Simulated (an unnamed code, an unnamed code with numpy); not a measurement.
# AlGaN2 (ordered alloy, x = 0.5, cubic ordering, run in its primitive cell, cell built by hand): Seebeck coefficient, 600 K against p-type doping, fitted and tested on a withheld row

The structure was built from a prototype and need not be the compound's stable phase.

System: AlGaN2 (ordered alloy, x = 0.5, cubic ordering, run in its primitive cell, cell built by hand), 1 Ga, 1 Al and 2 N in the cell, space group P-4m2. Cell as run: a = 3.139, b = 3.139, c = 4.422 Å, angles 90.0, 90.0, 90.0°, 4 atoms.

Method: DFT r2SCAN, scalar-relativistic, plane waves, PAW; PAW set soft_1 (unnamed code). Settings shared by all rows: cutoff 500 eV. At 300 K and 1e18 cm⁻³ the holes give a Lorenz number of 2.20e-8 V²/K², against 1.86e-8 for one parabolic band: non-parabolic or further bands raise it, and so does an edge that the interpolation resolves poorly, so the value is rough. Semilocal functionals usually give gaps that are too small, and light masses that are too light along with them. Spin–orbit coupling is left out, which can shift and split bands of the heavier elements.

Boltzmann transport in rigid bands with a constant relaxation time, without phonon drag. Mean of the diagonal.

The table, with one value held back:

```tsv
p-type doping (cm⁻³)	Seebeck coefficient, 600 K (μV/K)
1.000e17	944.9
1.000e18	746.5
3.000e18	651.9
1.000e19	?
3.000e19	454.5
1.000e20	353.3
3.000e20	265.0
1.000e21	177.3
```

Choose a law, fit it, and give the withheld Seebeck coefficient, 600 K (p-type doping = 1.000e19 cm⁻³).

**Law.** For a non-degenerate semiconductor the Seebeck coefficient moves by (k/e) ln 10 = 198 μV/K for each decade of carriers, a straight line in log10 n. Only rows with |S| over 200 μV/K (a picked bound, near the onset of degeneracy) and past any maximum of |S| are used. In symbols, S = c0 + c1 log10 n, with Seebeck coefficient, 600 K in μV/K.

**Fit.** Least squares on 6 rows: the means are 18.9052 for log10 n and 569.35 for the value; the sums about the means are Sxx = 8.62863 and Sxy = -1691.78. So c1 = Sxy/Sxx = -196.066 and c0 = 569.35 − c1 × 18.9052 = 4276.01.

```tsv
p-type doping (cm⁻³)	log10 n	computed	fit	computed − fit
1.000e17	17	944.9	942.89	2.01
1.000e18	18	746.5	746.82	-0.32
3.000e18	18.477	651.9	653.30	-1.40
3.000e19	19.477	454.5	457.23	-2.73
1.000e20	20	353.3	354.69	-1.39
3.000e20	20.477	265.0	261.17	3.83
```

The slope is -196 μV/K a decade, 99 % of the non-degenerate 198.

**Prediction.** At p-type doping = 1.000e19 cm⁻³, log10 n = 19, so the law predicts 550.76 μV/K. The computed value is 548.4 μV/K, 2.36 below the prediction (0.4 % of it). The row lies between fitted rows, so this is an interpolation. The miss is about equal to the rms residual of the fit, 2.24.

Measured cost of this study's runs, whether or not they are used above (unnamed code, r2SCAN, AlGaN2, 4 atoms, k-mesh 6×6×4, cutoff 500 eV), all on 4 threads of Arm Neoverse V1, shared host:

| run | dense mesh | runs | wall time |
| --- | --- | --- | --- |
| SCF | – | 1 | 2.6 s |
| cell relaxation | – | 3 | 4.1 to 6.7 s each |
| SCF, dense-mesh levels and bands, from a saved state | 14×14×10 | 1 | 8.6 s |
| SCF and states at listed k-points, from a saved state | – | 1 | 8 s |

Each time is that of one step. Some steps read the files of earlier runs, which need not all be listed here.

[Launcher and loader lines and one remark on files are left out of these logs.]

[Logs are printed without paths, hosts, clocks, repeated set-up lines and the standing remarks that a program may print on its own settings, such as how far it seeks lower states.]

[Hosts, paths, dates, database ids (printed as entryN), source tags and the programs' standing remarks are cut or masked in the printed files.]
